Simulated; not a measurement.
# OsF2 (1T sheet): how robust is the cRPA U?, part 2 of 2

Aim: hold the target of a cRPA run on OsF2 (1T sheet) and move one thing at a time.

Constrained RPA on PBEsol, plane waves, PAW.

So far. Step 5 (Changed: smooth pair densities): On the Os t2g shell, screening brings the on-site interaction from 13.3 eV down to U = 4.45 eV. Step 6 (Changed: accuracy low): On the Os t2g shell, screening brings the on-site interaction from 13.3 eV down to U = 4.35 eV.

## 7. Changed: a hybrid parent, which the program doesn't serve

This step: constrained RPA on HSE06, plane waves, PAW.

Contents of input.yaml:

```yaml
crystal:
  lattice:
    - [0.0, 2.34989855, 2.34989855]
    - [2.34989855, -2.34989855, 0.0]
    - [16.73236119, 16.73236119, -16.73236119]
  atoms:
    - { symbol: Os, position: [0.0, 0.0, 0.320735268] }
    - { symbol: F, position: [0.3333333333, 0.6666666667, 0.3503296223] }
    - { symbol: F, position: [0.6666666667, 0.3333333333, 0.2911409136] }
  periodic: [true, true, false]
kpoints:
  mp_grid: { grid: [12, 12, 1] }
hamiltonian:
  xc: hse06
scf:
  occupations: { method: gaussian, width: 0.08 }
  n_extra_bands: 19
  max_iter: 150
  lower_state_search: "off"
output:
  crpa:
    kmesh: [6, 6, 1]
    target_bands: [v3, v1]
    projections: [{ species: Os, l: d, shell: 5, orbitals: [dxz, dyz, dxy] }]
```

Run with:

```
> dft run input.yaml --threads 4 --pin off --max-ram 14745MiB --backend cpu --events-out ev --progress --plain --runs-dir out
```

Numbers of over 12 decimals in the logs are rounded to 6 here.

Output:

```text
Error: output.crpa with hamiltonian.xc: <hybrid> — the cRPA pass is not lent the exchange term, and with exact exchange the velocity is complete only between two filled bands or a filled and an empty one, where its q→0 head needs it between a partly filled band and a filled or an empty one too; use an LDA or GGA functional, or a τ-reading meta-GGA without exact exchange such as r2scan
```

The job ended after 0.03 s (4 threads of Arm Neoverse V1, shared host; peak memory 0.033 GiB).

The program refused the input before any cycle.

The program's message: “Error: output.crpa with hamiltonian.xc: <hybrid> — the cRPA pass is not lent the exchange term, and with exact exchange the velocity is complete only between two filled bands or a filled and an empty …”

The fault put into this input: a hybrid parent, which the program doesn't serve.

## 8. Changed: potentials

This step: constrained RPA on PBEsol, plane waves, PAW.

Edit input.yaml of step 7 so:

```diff
@@ -13,3 +13,4 @@
 hamiltonian:
-  xc: hse06
+  xc: pbesol
+  pseudopotentials: { kind: paw, source: dft }
 scf:
```

Output:

```text
Warning: <dir> the record states the generating functional pbe (its physics header spells it `PBE`), which answers neither for hamiltonian.xc's functional nor for the pbesol family's, and the run keeps its frozen core as the file was made (hamiltonian.pseudopotentials.frozen_core says where one is remade) — results may be inconsistent (PPs are generated against a specific XC)
[...]
Crystal: 3 atoms, lattice volume = 277.189 Å³
[...]
° read free of the cell's end (the report's vacuum.weakly_bound_levels)
[...]
χ-basis size per q: N_G = 973..1021
[...]
Site 0, 5D, 3 of 5 d orbitals (Wannier functions 1, 2, 3; wannier90's mr 2, 3, 5):
      screened: U = 4.4212 eV, U' = 3.5869 eV, J = 0.3444 eV
      screened, to within: U = 1.1e-2 eV, U' = 1.1e-2 eV, J = 7.5e-4 eV
      bare: V = 13.3128 eV, V' = 12.1201 eV, J = 0.5208 eV
[...]
[key lines of the parts left out:]
SCF converged after 8 iterations
Free energy (F): -12925.087198 eV
Fermi energy:    -4.578690 eV
```

The job ended after 4.4 min (4 threads; peak memory 5 GiB; 17 min of CPU time).

This step gave:

| Quantity | Value |
| --- | --- |
| U | 4.421 eV |
| U prime (inter-orbital) | 3.587 eV |
| J | 0.3444 eV |
| bare V | 13.31 eV |
| bare J | 0.5208 eV |
| stated bound on U | 0.01053 eV |
| U over bare V | 0.3321 |
| electrons in the window | 6 |
| head of the constrained inverse dielectric matrix | 0.7074 |
| least eigenvalue of the projection's overlap | 0.4881 |
| target functions | 3 |
| bands in the sums | 30 |
| width of the target bands | 0.9424 eV |
| weight of the projected orbitals in the window | 0.8935 |

On the Os t2g shell, screening brings the on-site interaction from 13.3 eV down to U = 4.42 eV.

## 9. Changed: PBE

This step: constrained RPA on PBE, plane waves, PAW.

Edit input.yaml of step 8 so:

```diff
@@ -13,4 +13,3 @@
 hamiltonian:
-  xc: pbesol
-  pseudopotentials: { kind: paw, source: dft }
+  xc: pbe
 scf:
```

Output:

```text
[...]
Crystal: 3 atoms, lattice volume = 277.189 Å³
Basis set: ecut = 420 eV, 5509 PW (Γ)
Bands: 34, of which v1, the nominal top of the filled ones, is band 15 counted from 1 (14 counted from 0)
Symmetry: 12 space group operations
[...]
k-points: 19 of 144
[...]
° read free of the cell's end (the report's vacuum.weakly_bound_levels)
[...]
χ-basis size per q: N_G = 973..1021
[...]
Site 0, 5D, 3 of 5 d orbitals (Wannier functions 1, 2, 3; wannier90's mr 2, 3, 5):
      screened: U = 4.6532 eV, U' = 3.8062 eV, J = 0.3515 eV
      screened, to within: U = 9.1e-3 eV, U' = 9.1e-3 eV, J = 6.6e-4 eV
      bare: V = 13.4023 eV, V' = 12.2022 eV, J = 0.5273 eV
[...]
[key lines of the parts left out:]
SCF converged after 7 iterations
Free energy (F): -12996.103985 eV
Fermi energy:    -4.451911 eV
```

The job ended after 62 s (4 threads; peak memory 1.5 GiB; 3.9 min of CPU time).

This step gave:

```yaml
u: 4.653 eV
u_prime_inter_orbital: 3.806 eV
j: 0.3515 eV
bare_v: 13.40 eV
bare_j: 0.5273 eV
stated_bound_on_u: 0.009023 eV
u_over_bare_v: 0.3472
electrons_in_the_window: 6
head_of_the_constrained_inverse_dielectric_matrix: 0.7235
least_eigenvalue_of_the_projection_s_overlap: 0.5015
target_functions: 3
bands_in_the_sums: 30
width_of_the_target_bands: 0.9320 eV
weight_of_the_projected_orbitals_in_the_window: 0.8952
```

On the Os t2g shell, screening brings the on-site interaction from 13.4 eV down to U = 4.65 eV.

## 10. Side by side

Times are wall times on 4 threads of Arm Neoverse V1, shared host, good to a factor of about two.

| run | bare V (eV) | U (eV) | J (eV) | bound on U (eV) | width (eV) | time |
| --- | --- | --- | --- | --- | --- | --- |
| target window | 13.31 | 4.430 | 0.345 | 0.0081 | 0.95 | 64 s |
| 9×9×1 mesh | 13.30 | 4.426 | 0.345 | 0.0080 | 0.95 | 4 min |
| 3×3×1 mesh | 13.31 | 4.539 | 0.338 | 0.0104 | 0.95 | 23 s |
| smooth pair densities | 13.31 | 4.451 | 0.355 | 0.0049 | 0.95 | 55 s |
| accuracy low | 13.31 | 4.349 | 0.341 | 0.1887 | 0.95 | 40 s |
| potentials | 13.31 | 4.421 | 0.344 | 0.0105 | 0.94 | 4.4 min |
| PBE | 13.40 | 4.653 | 0.352 | 0.0090 | 0.93 | 62 s |

## 11. Outcome

```json
{
  "target window": "U 4.43 eV, J 0.35 eV",
  "9×9×1 mesh": "U 4.43 eV, J 0.35 eV",
  "3×3×1 mesh": "U 4.54 eV, J 0.34 eV",
  "smooth pair densities": "U 4.45 eV, J 0.36 eV",
  "accuracy low": "U 4.35 eV, J 0.34 eV",
  "potentials": "U 4.42 eV, J 0.34 eV",
  "PBE": "U 4.65 eV, J 0.35 eV"
}
```

In words: 9×9×1 mesh moves U by −0.004 eV (within the solver's bounds, for the mean over orbitals) at 3.7 times the time. 3×3×1 mesh moves U by +0.11 eV at 0.36 times the time. Smooth pair densities moves U by +0.02 eV. Accuracy low moves U by −0.08 eV (within the solver's bounds, for the mean over orbitals). Potentials moves U by −0.01 eV (within the solver's bounds, for the mean over orbitals) at 4.1 times the time. PBE moves U by +0.22 eV. The printed bound covers the solver alone, not the mesh. The parent state is non-magnetic and the interaction static (zero frequency); U depends on the window and the orbitals, so it belongs to this model alone. Spin-orbit coupling, which is strong for atoms this heavy, is left out.

[Paths, hosts, dates, memory and timing lines, banners, echoed tables and standing remarks are left out of the program output.]

[Logs are printed without paths, hosts, clocks, repeated set-up lines and the standing remarks that a program may print on its own settings, such as how far it seeks lower states.]

[Runs of the session that timed out or met a known fault of the program may be left out.]

[Hosts, paths, dates, database ids (printed as entryN), source tags and the programs' standing remarks are cut or masked in the printed files.]
